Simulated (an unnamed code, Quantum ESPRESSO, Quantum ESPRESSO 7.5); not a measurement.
**Gate doping of 1T-TiO2, 1 layer**

How rigid are the bands of 1T-TiO2, 1 layer under field-effect doping?

Main program and level: Quantum ESPRESSO 7.5; plane-wave DFT, PBE, GBRV ultrasoft pseudopotentials (geometry by the unnamed code with PAW datasets; geometry under PBE).

### 1. The starting structure

The cell holds 3 atoms: 2 O and 1 Ti. Cell: a = 2.990 Å, b = 2.990 Å, c = 24.461 Å, α = 90.0°, β = 90.0°, γ = 120.0°. It derives from TiO2. Vacuum lies along c.

This sheet is a model structure: its symmetry is held, and its stability is not tested here.

### 2. Relaxation with the unnamed code

A relaxation in the unnamed code fixes the structure of this slab for the runs on it.

Contents of input.yaml:

```yaml
crystal:
  lattice:
    - [2.99, 0.0, 0.0]
    - [-1.495, 2.5894159573, 0.0]
    - [0.0, 0.0, 24.4611921231]
  atoms:
    - { symbol: O, position: [0.6666666667, 0.3333333333, 0.4496919015] }
    - { symbol: Ti, position: [0.0, 0.0, 0.5] }
    - { symbol: O, position: [0.3333333333, 0.6666666667, 0.5503080985] }
kpoints:
  mp_grid: { grid: [12, 12, 1] }
hamiltonian:
  xc: pbe
scf:
  occupations: { method: fermi_dirac, width: 0.05 }
  convergence: { dr2_threshold: 1.0e-08 }
efield:
  axis: 3
  dipole_correction: true
  ramp_position: 0.97
  ramp_width: 0.04
relax:
  f_tol: 0.01
  cell: { fix: [c, alpha, beta] }
output:
  write_potential: true
  write_density: true
  volumetric_format: npy
```

The run is started by

```console
> dft run input.yaml --threads 4 --pin off --max-ram 8192MiB --backend cpu --events-out ev --progress --plain --runs-dir out
```

Numbers of over 12 decimals in the logs are rounded to 6 here.

Log:

```text
Warning: relax.cell: scf.convergence.dr2_threshold = 1e-8 eV is looser than the 3e-10 eV advised for a relaxation that steers and ends on the stress (1e-10 eV for each atom of the cell: 3). What an SCF threshold leaves in a stress goes as its square root, and in the free energy as the threshold itself, and one threshold admits the most on a small cell: [figures from the program's tests cut] Set scf.convergence.dr2_threshold to 3e-10 eV or tighter. The threshold is an SCF's pass mark: one that does not reach it within its budget of iterations ends unconverged, or closes short of it on a stop that the run arms, and scf.convergence.dr2_threshold's page says what that costs each kind of run
Engine: dft, aarch64-unknown-linux-gnu
Pseudopotentials: kind: paw
Pseudopotential: O, paw, valence charge 6, recommended cutoff 420 eV (normal), O.paw
Pseudopotential: Ti, paw, valence charge 12, recommended cutoff 420 eV (normal), Ti.paw
Functional definition: PBE
  parameter kappa = 0.804
  parameter beta = 0.066725
  exchange = pbe_x(kappa = kappa, mu = beta*pi^2/3)
  correlation = pbe_c(beta = beta)
Crystal: 3 atoms, lattice volume = 189.387 Å³
Basis set: ecut = 420 eV, 3597 PW (Γ), exchange–correlation on 40×40×360 points (8 copies of the dense FFT grid, shifted against one another)
Bands: 16, of which v1, the nominal top of the filled ones, is band 12 counted from 1 (11 counted from 0)
Symmetry: 6 space group operations
k-points: 19 of 144 (time reversal used)
Non-local potential: O, projectors of the file, l = 0: 2, l = 1: 2, l = 2: 1
Non-local potential: Ti, projectors of the file, l = 0: 3, l = 1: 2, l = 2: 3, l = 3: 1
PAW form: soft (Blöchl's): semilocal exchange-correlation on the pseudo side does not see the compensation charge
PAW one-centre angular grid: O, 110 points (default); XC on 64 Gauss nodes
PAW one-centre angular grid: Ti, 590 points (default); XC on 64 Gauss nodes
Initial density: superposition of atomic densities (neutral atoms: chi_scale 0, normalization atom), corrected by the library's trained network
Initial wavefunctions: pseudopotential atomic-orbital guess
Functional: x = pbe(κ = 0.804, μ = 0.219515), c = pbe(β = 0.066725)
SCF iter   1: F=—  HF=-3637.117503 eV  |F-HF|=—  |Δ(HF+E_count)|=         —  Δρ=2.95e-3  dr2=2.14e-2  ethr=1.77e-3  p=0.000 e·Å  D=1.18e-6 V/Å  ΔV_dip=-0.00 eV  dr2_dipole=6.22e-9  V_vac-E_F(+/−)=8.14/8.14 eV  ⟨swp⟩=7.9  Hψ=1847  notcnv=0
efield: sawtooth ramp at fractional position 0.9700 (set: `efield.ramp_position`, or a place that a band, a saddle search or an elastic batch's reference lends), width 0.0400; the density the first Hamiltonian is built on has a dipole p = 0.000 e·Å; the dipole correction subtracts the counter field D = 1.18e-6 V/Å, which shifts the + side's vacuum level by -0.00 eV against the − side's; the planar-averaged density in the ramp window peaks in size at 2.4e-6 e/Å³
preconditioner: auto → none  [insulator: Δε(μ)=1.640 eV  Ē_g=8.685 eV  σ=0.050 eV  W_gap=1.00  n_scr=14 (ndim 8)  ℏωp=10.8 eV  f_vac=0.781  D(μ)=0.00/eV (n_scr^D=0)  ε∞_Penn≈2.5]
SCF iter   2: F=—  HF=-3637.134194 eV  |F-HF|=—  |Δ(HF+E_count)|=   1.67e-2  Δρ=7.58e-3  dr2=1.50e-1  ethr=8.91e-5  p=-0.000 e·Å  D=-5.33e-5 V/Å  ΔV_dip=0.00 eV  dr2_dipole=1.91e-7  V_vac-E_F(+/−)=7.97/7.97 eV  ⟨swp⟩=3.8  Hψ=900  notcnv=0
SCF iter   3: F=—  HF=-3637.114860 eV  |F-HF|=—  |Δ(HF+E_count)|=   1.93e-2  Δρ=6.69e-4  dr2=3.04e-4  ethr=8.91e-5  p=0.000 e·Å  D=3.07e-5 V/Å  ΔV_dip=-0.00 eV  dr2_dipole=4.87e-8  V_vac-E_F(+/−)=8.05/8.05 eV  ⟨swp⟩=2.4  Hψ=550  notcnv=0
SCF iter   4: F=—  HF=-3637.115294 eV  |F-HF|=—  |Δ(HF+E_count)|=   4.34e-4  Δρ=1.70e-4  dr2=4.56e-5  ethr=1.27e-6  p=-0.000 e·Å  D=-2.09e-4 V/Å  ΔV_dip=0.01 eV  dr2_dipole=2.61e-6  V_vac-E_F(+/−)=8.04/8.04 eV  ⟨swp⟩=2.5  Hψ=516  notcnv=0
SCF iter   5: F=—  HF=-3637.115415 eV  |F-HF|=—  |Δ(HF+E_count)|=   1.21e-4  Δρ=4.68e-4  dr2=1.07e-3  ethr=1.90e-7  p=0.001 e·Å  D=1.37e-3 V/Å  ΔV_dip=-0.03 eV  dr2_dipole=1.20e-4  V_vac-E_F(+/−)=8.02/8.05 eV  ⟨swp⟩=2.7  Hψ=515  notcnv=0
SCF iter   6: F=—  HF=-3637.115312 eV  |F-HF|=—  |Δ(HF+E_count)|=   1.03e-4  Δρ=3.29e-5  dr2=2.90e-6  ethr=1.90e-7  p=-0.000 e·Å  D=-5.79e-5 V/Å  ΔV_dip=0.00 eV  dr2_dipole=2.60e-7  V_vac-E_F(+/−)=8.04/8.04 eV  ⟨swp⟩=2.0  Hψ=452  notcnv=0
SCF iter   7: F=—  HF=-3637.115315 eV  |F-HF|=—  |Δ(HF+E_count)|=   3.37e-6  Δρ=3.45e-6  dr2=1.37e-8  ethr=1.21e-8  p=0.000 e·Å  D=7.34e-7 V/Å  ΔV_dip=-0.00 eV  dr2_dipole=4.16e-10  V_vac-E_F(+/−)=8.04/8.04 eV  ⟨swp⟩=2.3  Hψ=437  notcnv=0
SCF iter   8: F=-3637.115315 eV  HF=-3637.115315 eV  |F-HF|=3.71e-10  |Δ(HF+E_count)|=   3.71e-8  Δρ=9.20e-7  dr2=1.00e-9  ethr=4.17e-11  p=0.000 e·Å  D=3.05e-6 V/Å  ΔV_dip=-0.00 eV  dr2_dipole=1.72e-12  V_vac-E_F(+/−)=8.04/8.04 eV  ⟨swp⟩=10.3  Hψ=2144  notcnv=0
SCF 1 converged in 8 iterations: F = -3637.115315 eV  dr2 = 1.00e-9
  greatest PAW one-centre occupation: 0.999 electrons in one spin orbital (limit 2), on the Ti atom at site 1 (counted from 0), in its partial waves of l = 0
relax step   1: F+E_penalty+E_count = -3637.11531508 eV  Δ(F+E_penalty+E_count) = +0.000e0 eV  max|allowed force component| = 4.169e0 eV/Å  Δτ_max = 0.0000 Å  P = -4.893 GPa  Ω = 189.387 Å³  fix = [c, alpha, beta]  reactions: c -8.680 GPa  (8 SCF iters, accepted)
Crystal: 3 atoms, lattice volume = 191.381 Å³
Basis set: ecut = 420 eV, 3609 PW (Γ), exchange–correlation on 40×40×360 points (8 copies of the dense FFT grid, shifted against one another)
Initial density: handed on by an earlier stage of this run
Initial wavefunctions: those handed on with the density
iter 1 solved again at ethr=1.59e-3 eV; its pass at ethr=3.10e-3 eV (dr2=3.82e-1 eV) is discarded
SCF iter   1: F=—  HF=-3638.345815 eV  |F-HF|=—  |Δ(HF+E_count)|=         —  Δρ=1.51e-2  dr2=3.88e-1  ethr=1.59e-3  p=0.000 e·Å  D=6.41e-7 V/Å  ΔV_dip=-0.00 eV  dr2_dipole=6.24e-12  V_vac-E_F(+/−)=8.12/8.12 eV  ⟨swp⟩=1.0  Hψ=2510  notcnv=0
efield: sawtooth ramp at fractional position 0.9700 (set: `efield.ramp_position`, or a place that a band, a saddle search or an elastic batch's reference lends), width 0.0400; the density the first Hamiltonian is built on has a dipole p = 0.000 e·Å; the dipole correction subtracts the counter field D = 6.41e-7 V/Å, which shifts the + side's vacuum level by -0.00 eV against the − side's; the planar-averaged density in the ramp window peaks in size at 4.4e-6 e/Å³
[...]
SCF iter   6: F=—  HF=-3638.302304 eV  |F-HF|=—  |Δ(HF+E_count)|=   3.29e-5  Δρ=3.23e-5  dr2=2.80e-6  ethr=3.21e-8  p=-0.000 e·Å  D=-8.08e-5 V/Å  ΔV_dip=0.00 eV  dr2_dipole=1.80e-7  V_vac-E_F(+/−)=6.80/6.80 eV  ⟨swp⟩=2.5  Hψ=577  notcnv=0
SCF iter   7: F=—  HF=-3638.302306 eV  |F-HF|=—  |Δ(HF+E_count)|=   2.15e-6  Δρ=6.52e-5  dr2=1.63e-5  ethr=1.17e-8  p=0.000 e·Å  D=2.21e-4 V/Å  ΔV_dip=-0.01 eV  dr2_dipole=1.36e-6  V_vac-E_F(+/−)=6.80/6.80 eV  ⟨swp⟩=2.9  Hψ=567  notcnv=0  recentre
SCF iter   8: F=—  HF=-3638.302304 eV  |F-HF|=—  |Δ(HF+E_count)|=   2.35e-6  Δρ=7.08e-6  dr2=1.13e-7  ethr=1.17e-8  p=-0.000 e·Å  D=-1.80e-5 V/Å  ΔV_dip=0.00 eV  dr2_dipole=7.74e-9  V_vac-E_F(+/−)=6.80/6.80 eV  ⟨swp⟩=2.2  Hψ=456  notcnv=0
SCF iter   9: F=-3638.302304 eV  HF=-3638.302304 eV  |F-HF|=4.57e-9  |Δ(HF+E_count)|=  5.37e-11  Δρ=1.50e-6  dr2=5.13e-9  ethr=4.17e-11  p=-0.000 e·Å  D=-4.96e-6 V/Å  ΔV_dip=0.00 eV  dr2_dipole=2.13e-10  V_vac-E_F(+/−)=6.80/6.80 eV  ⟨swp⟩=8.9  Hψ=2271  notcnv=0
SCF 3 converged in 9 iterations: F = -3638.302304 eV  dr2 = 5.13e-9
relax step   3: F+E_penalty+E_count = -3638.30230356 eV  Δ(F+E_penalty+E_count) = -1.003e-1 eV  max|allowed force component| = 5.393e-1 eV/Å  Δτ_max = 0.0898 Å  P = +1.050 GPa  Ω = 186.997 Å³  energy of the carried Pulay correction = +1.951e-3 eV  fix = [c, alpha, beta]  reactions: c +0.882 GPa  (9 SCF iters, accepted)
[...]
relax step   4: F+E_penalty+E_count = -3638.31823223 eV  Δ(F+E_penalty+E_count) = -1.593e-2 eV  max|allowed force component| = 5.412e-2 eV/Å  Δτ_max = 0.0211 Å  P = -0.091 GPa  Ω = 189.491 Å³  energy of the carried Pulay correction = -8.445e-5 eV  fix = [c, alpha, beta]  reactions: c -0.091 GPa  (9 SCF iters, accepted)
[...]
relax step   5: F+E_penalty+E_count = -3638.31853330 eV  Δ(F+E_penalty+E_count) = -3.011e-4 eV  max|allowed force component| = 2.644e-3 eV/Å  Δτ_max = 0.0024 Å  P = +0.004 GPa  Ω = 189.325 Å³  energy of the carried Pulay correction = +5.034e-5 eV  fix = [c, alpha, beta]  reactions: c +0.002 GPa  (7 SCF iters, accepted)
Initial wavefunctions: pseudopotential atomic-orbital guess (no wavefunctions were taken with the density)
iter 1 solved again at ethr=5.03e-7 eV; its pass at ethr=3.10e-3 eV (dr2=1.21e-4 eV) is discarded
SCF iter   1: F=—  HF=-3638.318529 eV  |F-HF|=—  |Δ(HF+E_count)|=         —  Δρ=1.86e-6  dr2=3.51e-9  ethr=5.03e-7  p=-0.000 e·Å  D=-2.08e-6 V/Å  ΔV_dip=0.00 eV  dr2_dipole=1.15e-10  V_vac-E_F(+/−)=6.89/6.89 eV  ⟨swp⟩=3.9  Hψ=2773  notcnv=0
efield: sawtooth ramp at fractional position 0.9700 (set: `efield.ramp_position`, or a place that a band, a saddle search or an elastic batch's reference lends), width 0.0400; the density the first Hamiltonian is built on has a dipole p = -0.000 e·Å; the dipole correction subtracts the counter field D = -2.08e-6 V/Å, which shifts the + side's vacuum level by +0.00 eV against the − side's; the planar-averaged density in the ramp window peaks in size at 1.6e-6 e/Å³
eigensolver tolerance schedule: the retry pair's looser diagonalisation over-reported the residual by 34377.85 of it (diagonalisation noise at an unbounded share of the residual, at the tolerance the schedule requests for it); recorded, not acted on — ethr = c·dr2/N_el stays at c = 1.0e-1
SCF iter   2: F=—  HF=-3638.318494 eV  |F-HF|=—  |Δ(HF+E_count)|=   3.46e-5  Δρ=1.99e-6  dr2=1.19e-8  ethr=1.46e-11  p=0.000 e·Å  D=5.33e-6 V/Å  ΔV_dip=-0.00 eV  dr2_dipole=8.58e-10  V_vac-E_F(+/−)=6.89/6.89 eV  ⟨swp⟩=15.5  Hψ=2808  notcnv=0
SCF iter   3: F=-3638.318494 eV  HF=-3638.318494 eV  |F-HF|=2.32e-9  |Δ(HF+E_count)|=   1.53e-9  Δρ=1.05e-6  dr2=2.54e-9  ethr=1.46e-11  p=-0.000 e·Å  D=-2.39e-6 V/Å  ΔV_dip=0.00 eV  dr2_dipole=1.59e-10  V_vac-E_F(+/−)=6.89/6.89 eV  ⟨swp⟩=7.3  Hψ=1977  notcnv=0
SCF 6 converged in 3 iterations: F = -3638.318494 eV  dr2 = 2.54e-9
relax step   6: F+E_penalty+E_count = -3638.31849413 eV  Δ(F+E_penalty+E_count) = +3.917e-5 eV  max|allowed force component| = 2.624e-3 eV/Å  Δτ_max = 0.0000 Å  P = +0.001 GPa  Ω = 189.325 Å³  fix = [c, alpha, beta]  reactions: c +0.004 GPa  stress off target by 4.74e-5 GPa on what of the cell is left free  SCF on the basis re-selected at this cell (its energy is not comparable with the rows above)  (3 SCF iters)
basis re-selected at this cell: Δ(F+E_penalty+E_count) = +3.917e-5 eV, ΔP = -0.003 GPa vs the last step (what re-selecting the basis moved, of the pressure what is left beyond the Pulay correction that the steps carried, after the strain that the cell walked since its last selection, with what the two solves' SCF thresholds leave and, on support functions, any second-order correction that the steps lacked; it is no m [...]
WARN: The output density's exchange-correlation potential varies sharply where the density is thin. Do not read a vacuum level from v_tot or v_xc, or from such a field of the output density. On a cell that repeats whose density bears no net charge and no dipole along the vacuum's axis use v_es (v_loc + v_h of the components); under efield.dipole_correction with no amplitude use v_es + v_field, which holds any externa [...]
SCF converged after 3 iterations
Free energy (F): -3638.318494 eV
Harris-Foulkes:  -3638.318494 eV  (|F-HF|=2.32e-9)
Internal energy: -3638.318494 eV  (E = F + TS)
E sigma→0 (E₀):  -3638.318494 eV
Fermi energy:    -4.131037 eV
Dipole field:    D = 0.000015 V/Å  (p = 0.000016 e·Å, saw-weighted, corrected)
Work function:   Φ+ = 6.8939 eV   Φ− = 6.8942 eV
Levels:          The Fermi level and band energies are counted from a zero that moves with the ramp; work functions are not
--- Per-component energies (eV) ---
  E_band       = -531.659485
  E_kinetic    = 622.116157
  E_local      = -22903.005538  (includes V_loc(G=0)·N_el)
  E_nonlocal   = 98.330475
  E_hartree    = 11100.049107
  E_xc         = -246.083293
  E_vxc        = -311.592201  (∫ρ·V_xc dr)
  E_paw        = -1360.704659  (= ΣΔE_a)
  E_vpaw       = -237.609607  (= ΣTr[D̂ρ^β])
  E_aug_tail   = 0.005131  (compensation charges beyond the density's cutoff)
  E_efield     = 0.000000  (sawtooth field / dipole correction)
  E_vefield    = -0.000088  (∫n·V_field dr)
  E_ewald      = 9050.974126
  E_smearing   = -0.000000  (= −TS)
  E_closure    = -0.000000  (closes the sum)
  Σ components = -3638.318494   (vs F -3638.318494, Δ=0.00e0)
--- Forces (eV/Å), atoms counted from 1 ---
  atom   1  O      0.00000000     0.00000000    -0.00263074
  atom   2  Ti     0.00000000    -0.00000000     0.00002454
  atom   3  O      0.00000000    -0.00000000     0.00258479
  max |Σ_I F_I| component: 2.14e-5 eV/Å
--- Stress (GPa, compression-positive) ---
       -0.000047       0.000000       0.000000
        0.000000      -0.000047       0.000000
       -0.000000       0.000000       0.004185
  P = ⅓ Tr σ = 0.0014 GPa (0.014 kbar)
--- Band table (eV; the first three rows and the last of 19) ---
  k-point 0: bands = [... 8 lower, -9.1454, -6.1714, -5.7075, -5.7075, -2.8168, -2.8168, -1.1101, 1.3669]
  k-point 1: bands = [... 8 lower, -9.0639, -6.1153, -5.9702, -5.8620, -2.7170, -2.6503, -1.1371, 1.1173]
  k-point 2: bands = [... 8 lower, -8.7987, -6.8588, -6.1996, -5.7162, -2.5473, -2.2918, -1.2295, 0.6689]
  k-point 18: bands = [... 8 lower, -8.2968, -6.9572, -6.9572, -6.5959, -2.6081, -1.5421, -1.5421, 0.7594]
--- Relaxed structure (5 steps of the walk, 5 accepted, 1 SCFs on fresh bases) ---
  F+E_penalty+E_count = -3638.31849413 eV   max|allowed force component| = 2.624e-3 eV/Å   (the final SCF, on the basis selected at the relaxed cell)
  cell:  # Å, volume = 189.3251 Å³
    - [2.989510, 0, 0]
    - [-1.494755, 2.588992, 0]
    - [0, 0, 24.4611921231]
  atoms:
    - { symbol: O, position: [0.666667, 0.333333, 0.460564] }
    - { symbol: Ti, position: [0, 0, 0.500000] }
    - { symbol: O, position: [0.333333, 0.666667, 0.539436] }
```

Wall time 8.7 s (4 threads of Arm Neoverse V2, shared host); peak memory 0.44 GiB; 33 s of CPU time.

Relaxation path:

| step | energy less that of the first step (eV) | largest force component (eV/Å) | pressure (GPa) | volume (Å³) |
| --- | --- | --- | --- | --- |
| 1 | 0.0000 | 4.1693 | -4.89 | 189.39 |
| 2 | -1.0867 | 1.4130 | -2.00 | 191.38 |
| 3 | -1.1870 | 0.5393 | 1.05 | 187.00 |
| 4 | -1.2029 | 0.0541 | -0.09 | 189.49 |
| 5 | -1.2032 | 0.0026 | 0.00 | 189.33 |
| 6* | -1.2032 | 0.0026 | 0.00 | 189.33 |

Relaxation steps marked * repeat the geometry before them on a plane-wave basis chosen anew for their cell, so energy and pressure can jump there.

| cell as run | before | after | change |
| --- | --- | --- | --- |
| a (Å) | 2.990 | 2.990 | -0.0 % |
| b (Å) | 2.990 | 2.990 | -0.0 % |

The atoms that moved most (Å, along periodic axes as changes of fractional coordinates times the final cell, across vacuum about the mean position):

| atom | dx | dy | dz | length |
| --- | --- | --- | --- | --- |
| O3 | 0.000 | 0.000 | -0.266 | 0.266 |
| O1 | 0.000 | 0.000 | 0.266 | 0.266 |

Final coordinates:

```cif
data_structure
_symmetry_space_group_name_H-M 'P 1'
_symmetry_Int_Tables_number 1
_cell_length_a 2.9895
_cell_length_b 2.9895
_cell_length_c 24.4612
_cell_angle_alpha 90.000
_cell_angle_beta 90.000
_cell_angle_gamma 120.000
_cell_volume 189.33
loop_
_atom_site_label
_atom_site_type_symbol
_atom_site_fract_x
_atom_site_fract_y
_atom_site_fract_z
_atom_site_occupancy
O1 O 0.66667 0.33333 0.46056 1
Ti2 Ti 0.00000 0.00000 0.50000 1
O3 O 0.33333 0.66667 0.53944 1
```

This step gave:

| Property | Result |
| --- | --- |
| free energy | -3638.3185 eV |
| Fermi energy | -4.131 eV |
| gap by band count | 2.727 eV |
| symmetry operations | 6 |
| dipole along the normal | 1.57e-5 e·Å |
| vacuum level at the upper face over a Fermi level inside the gap | 6.894 eV |
| vacuum level at the lower face over a Fermi level inside the gap | 6.894 eV |

(Continued in part 2 of 7.)

[Logs are printed without paths, hosts, clocks, repeated set-up lines and the standing remarks that a program may print on its own settings, such as how far it seeks lower states.]

[Hosts, paths, dates, database ids (printed as entryN), source tags and the programs' standing remarks are cut or masked in the printed files.]

[Maps of the electrostatic potential energy from the unnamed code leave out the sawtooth potential of an applied field or a dipole correction, so their vacuum need not be flat; planar profiles and work functions include it.]
